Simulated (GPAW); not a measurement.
## Core-hole calculation of the Ag L₃ edge in Ag (Silver, Fm-3m)

What does one-electron theory with a core hole give for the Ag L₃ edge of Ag (Silver, Fm-3m)?

Calculated with GPAW 26.7.0; X-ray absorption from dipole matrix elements to empty bands, plane-wave PAW PBE.

**1. Set-up**

The structure is cubic, space group Fm-3m (No. 225). The conventional cell has a = 4.085 Å, b = 4.085 Å, c = 4.085 Å, α = 90.00°, β = 90.00°, γ = 90.00°. Nearest to Ag lie 12 Ag at 2.89 Å.

**2. The field without a hole**

The ground state comes first: it tells whether the system has a gap, which decides how the excited electron is treated.

File scf.py:

```python
import numpy as np
from ase import Atoms
from ase.parallel import parprint, paropen
from gpaw import GPAW, PW, FermiDirac, Mixer, MixerDif, setup_paths
from gpaw.test import gen
setup_paths.insert(0, '.')
gen('Ag', name='nch2p', xcname='PBE', corehole=(2, 1, 0), write_xml=True)
from gpaw.mpi import world
world.barrier()

atoms = Atoms('Ag',
    cell=[[0, 2.04275, 2.04275],
     [2.04275, 0, 2.04275],
     [2.04275, 2.04275, 0]],
    scaled_positions=[[0, 0, 0]],
    pbc=True)
atoms.calc = calc = GPAW(legacy_gpaw=True, mode=PW(430), xc='PBE', setups={0: 'nch2p'},
    kpts={'size': (10, 10, 10), 'gamma': True}, occupations=FermiDirac(0.05),
    charge=0, mixer=Mixer(0.1, 5, 50), maxiter=150,
    convergence={'density': 0.0001}, txt='scf.txt')
energy = atoms.get_potential_energy() + calc.get_reference_energy()
ef = calc.get_fermi_level()
out = dict(energy=energy, fermi=ef, forces=atoms.get_forces().tolist())
parprint(f'all-electron energy {energy:.4f} eV, Fermi level {ef:.4f} eV')
ev = np.array([[calc.get_eigenvalues(k, s) for k in range(len(calc.get_ibz_k_points()))] for s in range(calc.get_number_of_spins())])
out['homo'], out['lumo'], out['counts'] = ev[ev < ef].max(), ev[ev > ef].min(), sorted(set((ev < ef).sum((0, 2)).tolist()))
out['filled'] = (ev[:, 0] < ef).sum(1).tolist()
import json
with paropen('out.json', 'w') as f:
    json.dump(out, f)
```

Launch:

```console
$ OMP_NUM_THREADS=1 mpirun -n 4 gpaw python scf.py
```

Numbers of over 12 decimals in the logs are rounded to 6 here.

What it wrote:

```text
Input parameters:
  convergence: {density: 0.0001}
  kpts: {gamma: True,
         size: (10, 10, 10)}
  maxiter: 150
  mixer: {backend: pulay,
          beta: 0.1,
          method: separate,
          nmaxold: 5,
          weight: 50}
  mode: {ecut: 430.0,
         name: pw}
  occupations: {fixmagmom: False,
                name: fermi-dirac,
                width: 0.05}
  setups: {0: nch2p}
  xc: PBE

Initialize ...

[... PAW data sets ...]

Reference energy: -144597.827651  # eV

Spin-paired calculation

[... convergence settings ...]
Symmetries present (total): 48
  [... symmetry matrices ...]

1000 k-points: 10 x 10 x 10 Monkhorst-Pack grid + [1/20,1/20,1/20]
47 k-points in the irreducible part of the Brillouin zone
       k-points in crystal coordinates                weights
   0:     0.00000000    0.00000000    0.00000000          1/1000
   1:     0.10000000    0.10000000    0.00000000          6/1000
   2:     0.10000000    0.10000000    0.10000000          8/1000
   3:     0.20000000    0.10000000    0.10000000         12/1000
   4:     0.20000000    0.20000000    0.00000000          6/1000
   5:     0.20000000    0.20000000    0.10000000         24/1000
   6:     0.20000000    0.20000000    0.20000000          8/1000
   7:     0.30000000    0.20000000    0.10000000         24/1000
   8:     0.30000000    0.20000000    0.20000000         24/1000
   9:     0.30000000    0.30000000    0.00000000          6/1000
          ...
  46:     0.50000000    0.50000000    0.50000000          4/1000

Wave functions: Plane wave expansion
  Cutoff energy: 430.000 eV
  Number of coefficients (min, max): 331, 359
  Pulay-stress correction: 0.000000 eV/Ang^3 (de/decut=0.000000)
  Using FFTW library
  Wavefunction extrapolation:
    Improved wavefunction reuse through dual PAW basis

Occupation numbers: Fermi-Dirac:
  width: 0.0500  # eV

Eigensolver
   Davidson(niter=2)

Densities:
  Coarse grid: 14*14*14 grid
  Fine grid: 28*28*28 grid
  Total Charge: 0.000000

Density mixing:
  Method: separate
  Backend: pulay
  Linear mixing parameter: 0.1
  old densities: 5
  Width of damping distribution: 1.1
  Damping of long wavelength oscillations: 50

[... Hamiltonian set-up ...]
Number of atoms: 1
Number of atomic orbitals: 12
Number of bands in calculation: 12
Number of valence electrons: 17
Bands to converge: occupied

... initialized

Initializing position-dependent things.

Density initialized from atomic densities
Creating initial wave functions:
  12 bands from LCAO basis set

       Ag

Atomic positions and initial magnetic moments

Positions:
   0 Ag     0.000000    0.000000    0.000000    ( 0.0000,  0.0000,  0.0000)

Unit cell:
           periodic     x           y           z      points  spacing
  1. axis:    yes    0.000000    2.042750    2.042750    14     0.1685
  2. axis:    yes    2.042750    0.000000    2.042750    14     0.1685
  3. axis:    yes    2.042750    2.042750    0.000000    14     0.1685

  Lengths:   2.888885   2.888885   2.888885
  Angles:   60.000000  60.000000  60.000000

Effective grid spacing dv^(1/3) = 0.1838

iter:   1    -3.073837
iter:   2    -2.962376   -2.40  -1.52
iter:   3    -2.829497   -2.53  -1.61
iter:   4    -2.828675   -3.95  -2.02
iter:   5    -2.823776c  -3.84  -2.12
iter:   6    -2.823854c  -5.01  -3.54
iter:   7    -2.823757c  -5.66  -3.32
iter:   8    -2.823752c  -6.92  -4.05c
iter:   9    -2.823752c  -7.82c -4.49c

Converged after 9 iterations.

Dipole moment: (0.000000, 0.000000, 0.000000) |e|*Ang

Energy contributions relative to reference atoms: (reference = -144597.827651)

Kinetic:         -0.376267
Potential:       -0.729223
External:        +0.000000
XC:              -1.911643
Entropy (-ST):   -0.002663
Local:           +0.194712
SIC:             +0.000000
--------------------------
Free energy:     -2.825083
Extrapolated:    -2.823752

Showing only first 2 kpts
 Kpt  Band  Eigenvalues  Occupancy
  0     6      3.49553    2.00000
  0     7      4.53593    2.00000
  0     8      4.53593    2.00000
  0     9     28.15359    0.00000

  1     6      3.64699    2.00000
  1     7      4.38063    2.00000
  1     8      4.60602    2.00000
  1     9     24.61245    0.00000

Fermi level: 8.24052

No gap
No difference between direct/indirect transitions

Forces in eV/Ang:
  0 Ag    0.00000   -0.00000   -0.00000
Scalar-relativistic atomic PBE calculation for Ag (Silver, Z=47)
Core hole in 2p state (2p occupation: 6.0)
750 radial gridpoints.
|------------------------------------------------|
|------------------------------------------------|
[... the atom generator's iteration count ...]

Energy contributions:
-------------------------
Kinetic:    +5516.585428
XC:          -149.054870
Potential: -10681.402756
-------------------------
Total:      -5313.872198

state      eigenvalue         ekin         rmax
-----------------------------------------------
1s^2.0 :  -929.931437  1181.756001        0.020
2s^2.0 :  -136.960318   243.408715        0.114
2p^6.0 :  -122.941722   232.206907        0.091
3s^2.0 :   -25.108716    67.610154        0.333
3p^6.0 :   -20.489345    62.715017        0.326
3d^10.0:   -13.174509    56.521016        0.274
4s^2.0 :    -3.489907    16.935971        0.823
4p^6.0 :    -2.152673    14.016611        0.877
4d^10.0:    -0.273619     7.693381        1.036
5s^1.0 :    -0.161719     1.388560        2.503
5p^0.0 :    -0.027117     0.431615        3.860
-----------------------------------------------
(units: Bohr and Hartree)

Generating PAW setup
Kinetic energy of the core from tauc = 5489.147069118633
Cutoffs:
rc(s)=2.430
rc(p)=2.510
rc(d)=2.230
rc(vbar)=2.460
rc(comp)=2.370
rc(nct)=2.510

Kinetic energy of the core states: 5354.163393
Charge: 0.0
Core electrons: 30.0
Valence electrons: 17.0
Pseudo-core charge: 0.068819
Shape function alpha=1.780
Pseudo-electron charge 6.150560
state    eigenvalue         norm
--------------------------------
5s(1) :    -0.161719     1.050490
*s    :     0.838281
4p(6) :    -2.152673     0.097467
5p(0) :    -0.027117     1.000444
4d(10):    -0.273619     0.444645
*d    :     0.726381
--------------------------------

Diagonalizing with gridspacing h=0.050

state   all-electron     PAW
-------------------------------
5s:      -0.161719    -0.161848
4p:      -2.152673    -2.153187
4d:      -0.273619    -0.274436
*f:                    0.069174
-------------------------------
all-electron energy -144600.6514 eV, Fermi level 8.2405 eV
```

It took 4.3 s on 4 MPI ranks of Arm Neoverse V2, shared host; peak memory 0.15 GiB.

The mesh shows no gap, so the system is treated as a metal and the core electron is put at the Fermi level (neutral cell).

**3. Spectrum without a core hole, Ag atom 1**

This cheap baseline ignores the attraction of the hole: it shows the absorber's empty states as they are in the ground state. The data set with a hole of occupation 0 only carries the core orbital.

The absorber has 12 Ag at 2.89 Å (cuboctahedral, site symmetry m-3m).

File xas.py:

```python
import numpy as np
from ase import Atoms
from ase.parallel import parprint, paropen
from gpaw import GPAW, PW, FermiDirac, Mixer, MixerDif, setup_paths
from gpaw.test import gen
setup_paths.insert(0, '.')
gen('Ag', name='nch2p', xcname='PBE', corehole=(2, 1, 0), write_xml=True)
from gpaw.mpi import world
world.barrier()

atoms = Atoms('Ag',
    cell=[[0, 2.04275, 2.04275],
     [2.04275, 0, 2.04275],
     [2.04275, 2.04275, 0]],
    scaled_positions=[[0, 0, 0]],
    pbc=True)
atoms.calc = calc = GPAW(legacy_gpaw=True, mode=PW(430), xc='PBE', setups={0: 'nch2p'},
    kpts={'size': (14, 14, 14), 'gamma': True}, occupations=FermiDirac(0.1),
    charge=0, mixer=Mixer(0.1, 5, 50), maxiter=150,
    convergence={'density': 0.0001}, txt='scf.txt')
energy = atoms.get_potential_energy() + calc.get_reference_energy()
ef = calc.get_fermi_level()
out = dict(energy=energy, fermi=ef, forces=atoms.get_forces().tolist())
parprint(f'all-electron energy {energy:.4f} eV, Fermi level {ef:.4f} eV')
ev = np.array([[calc.get_eigenvalues(k, s) for k in range(len(calc.get_ibz_k_points()))] for s in range(calc.get_number_of_spins())])
out['homo'], out['lumo'], out['counts'] = ev[ev < ef].max(), ev[ev > ef].min(), sorted(set((ev < ef).sum((0, 2)).tolist()))
out['filled'] = (ev[:, 0] < ef).sum(1).tolist()

from ase.units import Ha
from gpaw.xas import dipole_matrix_elements
nb = int(calc.get_number_of_electrons() / 2) + 14
top = nb
nscf = calc.fixed_density(kpts={'size': (11, 11, 11), 'gamma': True},
    convergence={'eigenstates': 1.0}, txt='nscf.txt')
nscf.diagonalize_full_hamiltonian(nbands=nb)
cell = atoms.cell.array
ops = [cell.T @ U.T @ np.linalg.inv(cell.T) for U in nscf.wfs.kd.symmetry.op_scc]
E = np.arange(-25, 34, 0.1)
fwhm = np.interp(E, [4, 25], [2.4, 3.5])
Y, X, zero, highest = 0, 0, 1e9, 1e9
for spin in range(nscf.get_number_of_spins()):
    wfs = nscf.wfs
    A = dipole_matrix_elements(wfs.setups[0])
    eps = np.zeros((wfs.kd.nibzkpts, nb))
    d = np.zeros((3, A.shape[1], wfs.kd.nibzkpts, nb), complex)
    for kpt in wfs.kpt_u:
        if kpt.s == spin and 0 in kpt.P_ani:
            eps[kpt.k] = kpt.eps_n * Ha
            d[:, :, kpt.k] = (kpt.weight * wfs.nspins / 2) ** 0.5 * np.inner(A, kpt.P_ani[0])
    world.sum(eps)
    world.sum(d)
    T = np.einsum('amkn,bmkn->abkn', d, d.conj()).real
    T = sum(np.einsum('ai,ijkn,bj->abkn', R, T, R) for R in ops) / len(ops)
    empty = eps > ef
    zero, highest = min(zero, eps[empty].min()), min(highest, eps[:, top - 1].min())
    lines = [(eps, T, empty)] if spin == 0 else lines + [(eps, T, empty)]
for eps, T, empty in lines:
    f = np.einsum('aakn->akn', T).reshape(3, -1)
    x = eps.ravel() - zero
    w = np.interp(x, E, fwhm) / 2.35482
    g = np.exp(-0.5 * ((E[:, None] - x) / w) ** 2) / (w * (2 * np.pi) ** 0.5)
    Y = Y + (f * empty.ravel()) @ g.T
    X = X + (f * ~empty.ravel()) @ g.T
out.update(E=E.round(2).tolist(), xas=Y.tolist(), xes=X.tolist(), zero=zero, valid=highest - zero, nk=len(eps), nb=nb)
for i in range(0, len(E), 10):
    parprint(f'{E[i]:7.2f}', *(f'{v:10.3e}' for v in Y[:, i]))
import json
with paropen('out.json', 'w') as f:
    json.dump(out, f)
```

Launch:

```console
$ OMP_NUM_THREADS=1 mpirun -n 4 gpaw python xas.py
```

What it wrote:

```text
Input parameters:
  convergence: {density: 0.0001}
  kpts: {gamma: True,
         size: (14, 14, 14)}
  maxiter: 150
  mixer: {backend: pulay,
          beta: 0.1,
          method: separate,
          nmaxold: 5,
          weight: 50}
  mode: {ecut: 430.0,
         name: pw}
  occupations: {fixmagmom: False,
                name: fermi-dirac,
                width: 0.1}
  setups: {0: nch2p}
  xc: PBE

Initialize ...

[...]
*d    :     0.726381
--------------------------------

Diagonalizing with gridspacing h=0.050

state   all-electron     PAW
-------------------------------
5s:      -0.161719    -0.161848
4p:      -2.152673    -2.153187
4d:      -0.273619    -0.274436
*f:                    0.069174
-------------------------------
all-electron energy -144600.6654 eV, Fermi level 8.2191 eV
[...]
32.00  3.758e-06  3.758e-06  3.758e-06
  33.00  3.800e-06  3.800e-06  3.800e-06
[key lines of the parts left out:]
Converged after 9 iterations.
Dipole moment: (0.000000, -0.000000, 0.000000) |e|*Ang
Free energy:     -2.842282
Fermi level: 8.21909
```

Run time: 6.8 s. Hardware: 4 MPI ranks; peak memory 0.17 GiB; 27 s of CPU time.

The Ag L₃ spectrum, Ag atom 1, no core hole (energy from the lowest empty level; intensity scaled to a mean of 1 over the first 20 eV):

| E (eV) | intensity |
| --- | --- |
| -2.0 | 0.03 |
| -1.4 | 0.11 |
| -0.8 | 0.27 |
| -0.2 | 0.49 |
| 0.4 | 0.68 |
| 1.0 | 0.77 |
| 1.6 | 0.78 |
| 2.2 | 0.78 |
| 2.8 | 0.81 |
| 3.4 | 0.88 |
| 4.0 | 0.94 |
| 4.6 | 0.96 |
| 5.2 | 0.95 |
| 5.8 | 0.95 |
| 6.4 | 0.98 |
| 7.0 | 1.05 |
| 7.6 | 1.11 |
| 8.2 | 1.14 |
| 8.8 | 1.15 |
| 9.4 | 1.15 |
| 10.0 | 1.15 |
| 10.6 | 1.14 |
| 11.2 | 1.13 |
| 11.8 | 1.10 |
| 12.4 | 1.07 |
| 13.0 | 1.03 |
| 13.6 | 0.98 |
| 14.2 | 0.95 |
| 14.8 | 0.95 |
| 15.4 | 0.99 |
| 16.0 | 1.07 |
| 16.6 | 1.15 |
| 17.2 | 1.19 |
| 17.8 | 1.17 |
| 18.4 | 1.08 |
| 19.0 | 0.95 |
| 19.6 | 0.82 |
| 20.2 | 0.75 |
| 20.8 | 0.77 |
| 21.4 | 0.87 |
| 22.0 | 1.02 |
| 22.6 | 1.18 |
| 23.2 | 1.31 |
| 23.8 | 1.39 |
| 24.4 | 1.44 |
| 25.0 | 1.45 |
| 25.6 | 1.43 |
| 26.2 | 1.37 |
| 26.8 | 1.28 |
| 27.4 | 1.18 |
| 28.0 | 1.09 |
| 28.6 | 1.03 |
| 29.2 | 1.00 |
| 29.8 | 0.99 |
| 30.4 | 0.99 |
| 31.0 | 1.00 |
| 31.6 | 1.02 |

Main maxima below 30 eV (height): 8.8 eV (1.15), 17.4 eV (1.20) and 25.0 eV (1.45). At an L edge the dipole rule selects empty d and s states; the absorber's d shell is nominally full, so the onset shows only d character mixed into the empty bands.

The same matrix elements for filled bands give the Ag L₃ emission of Ag atom 1 (ground-state approximation; energy from the lowest empty level, largest value 1):

| E (eV) | emission |
| --- | --- |
| -24.00 | 0.00 |
| -23.25 | 0.00 |
| -22.50 | 0.00 |
| -21.75 | 0.00 |
| -21.00 | 0.00 |
| -20.25 | 0.00 |
| -19.50 | 0.00 |
| -18.75 | 0.00 |
| -18.00 | 0.00 |
| -17.25 | 0.00 |
| -16.50 | 0.00 |
| -15.75 | 0.00 |
| -15.00 | 0.00 |
| -14.25 | 0.00 |
| -13.50 | 0.00 |
| -12.75 | 0.00 |
| -12.00 | 0.00 |
| -11.25 | 0.00 |
| -10.50 | 0.00 |
| -9.75 | 0.00 |
| -9.00 | 0.01 |
| -8.25 | 0.03 |
| -7.50 | 0.13 |
| -6.75 | 0.33 |
| -6.00 | 0.61 |
| -5.25 | 0.86 |
| -4.50 | 0.99 |
| -3.75 | 0.93 |
| -3.00 | 0.68 |
| -2.25 | 0.36 |
| -1.50 | 0.15 |
| -0.75 | 0.05 |
| 0.00 | 0.02 |
| 0.75 | 0.01 |
| 1.50 | 0.00 |
| 2.25 | 0.00 |
| 3.00 | 0.00 |

Emission maxima: -4.4 eV (1.00).

**4. Reference energy of the supercell**

The photon energy needs a difference of total energies, so the cell and mesh of the coming hole run are first run without a hole.

scf.py: that of step 2 with these lines changed.

```diff
@@ -10,10 +10,25 @@
 
-atoms = Atoms('Ag',
-    cell=[[0, 2.04275, 2.04275],
-     [2.04275, 0, 2.04275],
-     [2.04275, 2.04275, 0]],
-    scaled_positions=[[0, 0, 0]],
+atoms = Atoms('Ag16',
+    cell=[[4.0855, 4.0855, 4.0855],
+     [4.0855, -4.0855, 4.0855],
+     [4.0855, 4.0855, -4.0855]],
+    scaled_positions=[[0, 0, 0],
+     [0.25, 0, 0.25],
+     [0.25, 0.25, 0],
+     [0.5, 0, 0.5],
+     [0.5, 0.25, 0.25],
+     [0.5, 0.5, 0],
+     [0, 0.25, 0.75],
+     [0, 0.5, 0.5],
+     [0, 0.75, 0.25],
+     [0.75, 0, 0.75],
+     [0.75, 0.25, 0.5],
+     [0.75, 0.5, 0.25],
+     [0.75, 0.75, 0],
+     [0.25, 0.5, 0.75],
+     [0.25, 0.75, 0.5],
+     [0.5, 0.75, 0.75]],
     pbc=True)
 atoms.calc = calc = GPAW(legacy_gpaw=True, mode=PW(430), xc='PBE', setups={0: 'nch2p'},
-    kpts={'size': (10, 10, 10), 'gamma': True}, occupations=FermiDirac(0.05),
+    kpts={'size': (4, 4, 4), 'gamma': True}, occupations=FermiDirac(0.1),
     charge=0, mixer=Mixer(0.1, 5, 50), maxiter=150,
```

Launch:

```console
$ OMP_NUM_THREADS=1 mpirun -n 4 gpaw python scf.py
```

What it wrote:

```text
Input parameters:
  convergence: {density: 0.0001}
  kpts: {gamma: True,
         size: (4, 4, 4)}
  maxiter: 150
  mixer: {backend: pulay,
          beta: 0.1,
          method: separate,
          nmaxold: 5,
          weight: 50}
  mode: {ecut: 430.0,
         name: pw}
  occupations: {fixmagmom: False,
                name: fermi-dirac,
                width: 0.1}
  setups: {0: nch2p}
  xc: PBE

Initialize ...

[...]
*s    :     0.838281
4p(6) :    -2.152673     0.097467
5p(0) :    -0.027117     1.000444
4d(10):    -0.273619     0.444645
*d    :     0.726381
--------------------------------

Diagonalizing with gridspacing h=0.050

state   all-electron     PAW
-------------------------------
5s:      -0.161719    -0.161848
4p:      -2.152673    -2.153187
4d:      -0.273619    -0.274436
*f:                    0.069174
-------------------------------
all-electron energy -2313610.6207 eV, Fermi level 8.2516 eV
[key lines of the parts left out:]
Converged after 10 iterations.
Dipole moment: (-0.000000, -0.000000, 0.000000) |e|*Ang
Free energy:    -45.477744
Fermi level: 8.25159
```

Elapsed: 58 s, on 4 MPI ranks; peak memory 0.39 GiB.

Reference energy: -2313610.621 eV with the cores included.

(Part 1 of 3 ends here.)

[Banner, clock and machine lines of the logs are left out without a mark of their own.]

[Logs are printed without paths, hosts, clocks, repeated set-up lines and the standing remarks that a program may print on its own settings, such as how far it seeks lower states.]

[Hosts, paths, dates, database ids (printed as entryN), source tags and the programs' standing remarks are cut or masked in the printed files.]

[Lists of maxima count a maximum above −3 eV only where it reaches 4 % of the highest in the window and stands out from its surroundings by 2 % of it (1.5 % where it reaches 55 %); shoulders and weaker maxima are passed over, and of the rest the first, up to two pre-edge ones and the few strongest are named.]
